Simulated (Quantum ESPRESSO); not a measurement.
# 1T-SnSSe, 1 layer: a series in the field along the normal, part 2 of 4

Wanted: a table for 1T-SnSSe, 1 layer against the field along the normal, and what can be fitted to it.

Quantum ESPRESSO 7.5; plane-wave DFT, PBE, PseudoDojo fully relativistic norm-conserving pseudopotentials.

So far. Step 2 (Variable-cell relaxation of the reference):  The last row is no step: it is a fresh SCF in the final cell with a new plane-wave basis, +12 meV from the row before, a sign that the cell is biased by the basis (Pulay stress).

### Step 3. SCF with pw.x, 0 V/Å

The self-consistent run of this member.

Level of this step: plane-wave DFT, PBE, PseudoDojo fully relativistic norm-conserving pseudopotentials (Quantum ESPRESSO 7.5).

The input, m0.scf.in:

```
&control
  prefix = 'm0.scf'
  outdir = './out'
  pseudo_dir = './pseudo'
  calculation = 'scf'
  tprnfor = .true.
  tefield = .true.
  dipfield = .true.
/
&system
  ibrav = 0
  nat = 3
  ntyp = 3
  ecutwfc = 78
  ecutrho = 312
  occupations = 'smearing'
  smearing = 'fd'
  degauss = 0.002
  edir = 3
  emaxpos = 0.97
  eopreg = 0.04
  eamp = 0.0
  noncolin = .true.
  lspinorb = .true.
  nbnd = 42
/
&electrons
  conv_thr = 1e-09
  mixing_beta = 0.4
  electron_maxstep = 120
  mixing_mode = 'plain'
/
ATOMIC_SPECIES
  Se  78.9710  Se.dojo-fr-pbe-0.4-standard.upf
  Sn  118.7100  Sn.dojo-fr-pbe-0.4-standard.upf
  S   32.0600  S.dojo-fr-pbe-0.4-standard.upf
CELL_PARAMETERS angstrom
  3.72504734600000 0.00000000000000 0.00000000000000
  -1.86252367300000 3.22598563200000 0.00000000000000
  0.00000000000000 0.00000000000000 19.04787102000000
ATOMIC_POSITIONS crystal
  Se  0.666666666700 0.333333333300 0.419577295000
  Sn  0.000000000000 0.000000000000 0.505032097400
  S   0.333333333300 0.666666666700 0.582189704500
K_POINTS automatic
  6 6 1 0 0 0
```

On the command line:

```
> OMP_NUM_THREADS=1 mpirun -n 4 pw.x -nk 2 -in m0.scf.in > m0.scf.out
```

Log:

```text
[banner, memory and clock lines left out]
Program PWSCF v.7.5 starts
[citation notice left out]

[...]
bravais-lattice index     =            0
     lattice parameter (alat)  =       7.0393  a.u.
     unit-cell volume          =    1544.6755 (a.u.)^3
     number of atoms/cell      =            3
     number of atomic types    =            3
     number of electrons       =        36.00
     number of Kohn-Sham states=           42
     kinetic-energy cutoff     =      78.0000  Ry
     charge density cutoff     =     312.0000  Ry
     scf convergence threshold =      1.0E-09
     mixing beta               =       0.4000
     number of iterations used =            8  plain     mixing
     Exchange-correlation= PBE
                           (   1   4   3   4   0   0   0)
     Non magnetic calculation with spin-orbit

[...]
PseudoPot. # 1 for Se read from file:
     ./pseudo/Se.dojo-fr-pbe-0.4-standard.upf
     Pseudo is Norm-conserving + core correction, Zval = 16.0
     Generated using ONCVPSP code by D. R. Hamann
     Using radial grid of 1214 points, 10 beta functions with:
                l(1) =   0
                l(2) =   0
                l(3) =   1
                l(4) =   1
                l(5) =   1
                l(6) =   1
                l(7) =   2
                l(8) =   2
                l(9) =   2
               l(10) =   2

     PseudoPot. # 2 for Sn read from file:
     ./pseudo/Sn.dojo-fr-pbe-0.4-standard.upf
     Pseudo is Norm-conserving + core correction, Zval = 14.0
     Generated using ONCVPSP code by D. R. Hamann
     Using radial grid of 1668 points, 10 beta functions with:
                l(1) =   0
                l(2) =   0
                l(3) =   1
                l(4) =   1
                l(5) =   1
                l(6) =   1
                l(7) =   2
                l(8) =   2
                l(9) =   2
               l(10) =   2

     PseudoPot. # 3 for S  read from file:
     ./pseudo/S.dojo-fr-pbe-0.4-standard.upf
     Pseudo is Norm-conserving + core correction, Zval =  6.0
     Generated using ONCVPSP code by D. R. Hamann
     Using radial grid of 1146 points, 10 beta functions with:
                l(1) =   0
                l(2) =   0
                l(3) =   1
                l(4) =   1
                l(5) =   1
                l(6) =   1
                l(7) =   2
                l(8) =   2
                l(9) =   2
               l(10) =   2

     atomic species   valence    mass     pseudopotential
     Se               16.00    78.97100     Se( 1.00)
     Sn               14.00   118.71000     Sn( 1.00)
     S                 6.00    32.06000     S ( 1.00)

     No symmetry found

[...]
number of k points=    20  Fermi-Dirac smearing, width (Ry)=  0.0020
[...]
Dense  grid:   143771 G-vectors     FFT dimensions: (  40,  40, 216)

     Initial potential from superposition of free atoms

     starting charge      35.9983, renormalised to      36.0000

     negative rho (up, down):  1.676E-05 0.000E+00

     Adding external electric field

     Computed dipole along edir(3) :
        Dipole                0.0014 Ry au,          0.0035 Debye
        Dipole field          0.0000 Ry au,

        Potential amp.       -0.0008 Ry
        Total length         34.5554 bohr

     Starting wfcs are   44 randomized atomic wfcs

     per-process dynamical memory:   209.5 Mb

     Self-consistent Calculation

     iteration #  1     ecut=    78.00 Ry     beta= 0.40
     Davidson diagonalization with overlap
     ethr =  1.00E-02,  avg # of iterations =  3.7

     Threshold (ethr) on eigenvalues was too large:
     Diagonalizing with lowered threshold

     Davidson diagonalization with overlap
     ethr =  3.35E-04,  avg # of iterations =  2.1

     negative rho (up, down):  5.882E-06 0.000E+00

     Adding external electric field

     Computed dipole along edir(3) :
        Dipole               -0.1270 Ry au,         -0.3227 Debye
        Dipole field         -0.0010 Ry au,

        Potential amp.        0.0714 Ry
        Total length         34.5554 bohr

     total energy              =    -422.08931900 Ry
     estimated scf accuracy    <       0.11211162 Ry

     iteration #  2     ecut=    78.00 Ry     beta= 0.40
[...]
negative rho (up, down):  3.685E-06 0.000E+00

[...]
Dipole                0.1106 Ry au,          0.2811 Debye
[...]
total energy              =    -422.10064610 Ry
     estimated scf accuracy    <       0.04189482 Ry

     iteration #  3     ecut=    78.00 Ry     beta= 0.40
[...]
negative rho (up, down):  2.444E-06 0.000E+00

[...]
Dipole               -0.0646 Ry au,         -0.1642 Debye
[...]
total energy              =    -422.10300059 Ry
     estimated scf accuracy    <       0.06588469 Ry

     iteration #  4     ecut=    78.00 Ry     beta= 0.40
[...]
negative rho (up, down):  8.394E-07 0.000E+00

[...]
Dipole               -0.0445 Ry au,         -0.1132 Debye
[...]
total energy              =    -422.11092652 Ry
     estimated scf accuracy    <       0.00385170 Ry

     iteration #  5     ecut=    78.00 Ry     beta= 0.40
[...]
negative rho (up, down):  1.107E-08 0.000E+00

[...]
Dipole               -0.0382 Ry au,         -0.0972 Debye
[...]
total energy              =    -422.11117074 Ry
     estimated scf accuracy    <       0.00047801 Ry

     iteration #  6     ecut=    78.00 Ry     beta= 0.40
[...]
Dipole               -0.0425 Ry au,         -0.1080 Debye
[...]
total energy              =    -422.11121200 Ry
     estimated scf accuracy    <       0.00005573 Ry

     iteration #  7     ecut=    78.00 Ry     beta= 0.40
[...]
Dipole               -0.0404 Ry au,         -0.1026 Debye
[...]
total energy              =    -422.11122305 Ry
     estimated scf accuracy    <       0.00000619 Ry

     iteration #  8     ecut=    78.00 Ry     beta= 0.40
[...]
Dipole               -0.0405 Ry au,         -0.1028 Debye
[...]
total energy              =    -422.11122398 Ry
     estimated scf accuracy    <       0.00000034 Ry

     iteration #  9     ecut=    78.00 Ry     beta= 0.40
[...]
Dipole               -0.0405 Ry au,         -0.1030 Debye
[...]
total energy              =    -422.11122408 Ry
     estimated scf accuracy    <       0.00000003 Ry

     iteration # 10     ecut=    78.00 Ry     beta= 0.40
[...]
Dipole               -0.0406 Ry au,         -0.1031 Debye
[...]
total energy              =    -422.11122408 Ry
     estimated scf accuracy    <          6.5E-09 Ry

     iteration # 11     ecut=    78.00 Ry     beta= 0.40
[...]
Dipole               -0.0405 Ry au,         -0.1030 Debye
[...]
End of self-consistent calculation

          k = 0.0000 0.0000 0.0000 ( 17885 PWs)   bands (ev):

   -48.8975 -48.8975 -48.8769 -48.8769 -48.0080 -48.0080 -47.9904 -47.9904
   -47.9815 -47.9815 -23.5165 -23.5165 -23.4880 -23.4880 -22.4957 -22.4957
   -22.4554 -22.4554 -22.4505 -22.4505 -15.4333 -15.4333 -13.9164 -13.9164
    -7.2684  -7.2684  -3.0414  -3.0414  -2.6686  -2.6686  -2.5705  -2.5705
    -1.8081  -1.8081  -1.5279  -1.5279   0.0759   0.0759   1.6275   1.6275
     2.9670   2.9670

          k = 0.0000 0.1925 0.0000 ( 17909 PWs)   bands (ev):

   -48.8974 -48.8974 -48.8769 -48.8769 -48.0079 -48.0079 -47.9904 -47.9904
   -47.9814 -47.9814 -23.5144 -23.5143 -23.4900 -23.4887 -22.4937 -22.4924
   -22.4615 -22.4615 -22.4468 -22.4464 -15.1481 -15.1472 -13.7169 -13.7158
    -7.3621  -7.3466  -4.1436  -4.0954  -3.2045  -3.1894  -3.0126  -3.0004
    -2.8288  -2.7645  -1.7614  -1.7540   0.6413   0.6911   2.3081   2.3757
     3.3820   3.3944

[...]
the Fermi energy is    -1.1704 ev

!    total energy              =    -422.11122408 Ry
     estimated scf accuracy    <          4.0E-10 Ry
     smearing contrib. (-TS)   =      -0.00000001 Ry
     internal energy E=F+TS    =    -422.11122408 Ry

     The total energy is F=E-TS. E is the sum of the following terms:
     one-electron contribution =   -1551.00809025 Ry
     hartree contribution      =     777.97503281 Ry
     xc contribution           =     -98.86701812 Ry
     ewald contribution        =     449.78883812 Ry
     electric field correction =       0.00001336 Ry

     convergence has been achieved in  11 iterations

     Forces acting on atoms (cartesian axes, Ry/au):

     atom    1 type  1   force =     0.00000042   -0.00000018   -0.00425123
     atom    2 type  2   force =    -0.00000007    0.00000028    0.00005444
     atom    3 type  3   force =    -0.00000036   -0.00000010    0.00419679

     Total force =     0.005974     Total SCF correction =     0.000052

[...]
```

Wall time 3 min (4 MPI ranks of Arm Neoverse V1, shared host); peak memory 1.3 GiB.

This step gave:

| Property | Result |
| --- | --- |
| free energy | -5743.1158 eV |
| Fermi energy | -1.170 eV |
| dipole along the normal | -0.02144 e·Å |
| valence top, on the run's zero | -1.528 eV |
| conduction bottom, on the run's zero | -0.7831 eV |
| gap by band count | 0.7448 eV |

### Step 4. Electrostatic potential, 0 V/Å

plot_num = 11 writes the bare and Hartree potential, from which vacuum levels or, in a crystal, the mean potential are read.

The input, m0.pot.in:

```
&inputpp
  prefix = 'm0.scf'
  outdir = './out'
  filplot = 'm0.pot.dat'
  plot_num = 11
/
```

On the command line:

```
> OMP_NUM_THREADS=1 mpirun -n 4 pp.x -in m0.pot.in > m0.pot.out
```

Log:

```text
[banner, memory and clock lines left out]
Program POST-PROC v.7.5 starts

          URL

     ./out/m0.scf.save/

     IMPORTANT: XC functional enforced from input :
     Exchange-correlation= PBE
                           (   1   4   3   4   0   0   0)
     Any further DFT definition will be discarded
     Please, verify this is what you really want

     Adding external electric field

     Computed dipole along edir(3) :
        Dipole               -0.0405 Ry au,         -0.1030 Debye
        Dipole field         -0.0003 Ry au,

        Potential amp.        0.0228 Ry
        Total length         34.5554 bohr

     Calling punch_plot, plot_num =  11

     Adding external electric field

     Computed dipole along edir(3) :
        Dipole               -0.0405 Ry au,         -0.1030 Debye
        Dipole field         -0.0003 Ry au,

        Potential amp.        0.0228 Ry
        Total length         34.5554 bohr

     Writing data to file  m0.pot.dat
     Message from routine chdens:
     namelist plot not found or invalid, exiting
```

It took 1 s on 4 MPI ranks; peak memory 0.09 GiB.

Read from the output:

| Quantity | Value |
| --- | --- |
| slope of the potential above | 1.57e-5 eV/Å |
| upper vacuum line continued to the top atoms, over the valence top | 6.094 eV |
| slope of the potential below | -1.93e-5 eV/Å |
| lower vacuum line continued to the bottom atoms, over the valence top | 5.771 eV |
| vacuum level at the upper face over the valence top of the mesh | 6.094 eV |
| vacuum level at the lower face over the valence top of the mesh | 5.772 eV |

Electrostatic potential energy of an electron, with the sawtooth; zero at the highest filled level of the SCF mesh. The potential energy, planar mean by z:

```tsv
z (Å)	potential energy, planar mean (eV)
0.0	5.85
0.5	5.77
1.0	5.77
1.5	5.77
2.0	5.77
2.5	5.77
3.0	5.77
3.5	5.77
4.0	5.77
4.5	5.77
5.0	5.77
5.5	5.75
6.0	5.66
6.5	5.26
7.0	3.51
7.5	-2.91
8.0	-9.06
8.5	-5.23
9.0	-5.65
9.5	-11.9
10.0	-9.15
10.5	-4.83
11.0	-8.85
11.5	-3.15
12.0	3.84
12.5	5.62
13.0	5.99
13.5	6.07
14.0	6.09
14.5	6.09
15.0	6.09
15.5	6.09
16.0	6.09
16.5	6.09
17.0	6.09
17.5	6.09
18.0	6.09
18.5	6.08
```

[end of part 2 of 4]

[Logs are printed without paths, hosts, clocks, repeated set-up lines and the standing remarks that a program may print on its own settings, such as how far it seeks lower states.]

[Hosts, paths, dates, database ids (printed as entryN), source tags and the programs' standing remarks are cut or masked in the printed files.]

[Maps of the electrostatic potential energy from the unnamed code leave out the sawtooth potential of an applied field or a dipole correction, so their vacuum need not be flat; planar profiles and work functions include it.]
